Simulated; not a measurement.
Computed results, one entry a study.

```xyz
2
Lattice="0.000 2.604 2.604 2.604 0.000 2.604 2.604 2.604 0.000" Properties=species:S:1:pos:R:3 pbc="T T T" subject="BiB (model cell, started as rocksalt type): from the cell to its phonons" method="DFT PBEsol, scalar-relativistic, plane waves, PAW" program="unnamed code" settings_of_one_run="cutoff 420 eV, 12×12×12 k-mesh, 4×4×4 q-mesh, Methfessel-Paxton occupations, smearing width 0.15 eV" cost="2 runs, 3.2 min in all on 4 threads of Arm Neoverse V1, shared host (the runs of this entry)" notes="The structure was built from a prototype and need not be the compound’s stable phase. The program’s warnings: vibrations at or below zero. With no gap, or one that is small against the smearing, the frequencies hang on the k mesh and the smearing, most of all near Kohn anomalies. Spin-orbit coupling is left out, which can matter for the heavy elements here. The starting cell was built on a prototype and not taken from a measurement, so the phase need not exist. These are harmonic frequencies at zero temperature: anharmonic shifts, linewidths and thermal expansion are left out." space_group_within_0p01_a="Fm-3m" volume_per_atom="17.7 Å³" electronic_character="no gap on this mesh" highest_optical_mode_at_the_zone_centre_no_lo_to_term="238 cm⁻¹" lowest_optical_zone_centre_mode="238 cm⁻¹" lowest_mode_on_the_q_mesh_acoustic_modes_at_gamma_apart="41.2 cm⁻¹" highest_frequency_on_the_path_or_at_a_solved_wavevector="365 cm⁻¹" imaginary_modes_on_the_4x4x4_q_mesh="none"
B     0.000    0.000    0.000
Bi    2.604    2.604    2.604
```

[Logs are printed without paths, hosts, clocks, repeated set-up lines and the standing remarks that a program may print on its own settings, such as how far it seeks lower states.]

[Hosts, paths, dates, database ids (printed as entryN), source tags and the programs' standing remarks are cut or masked in the printed files.]
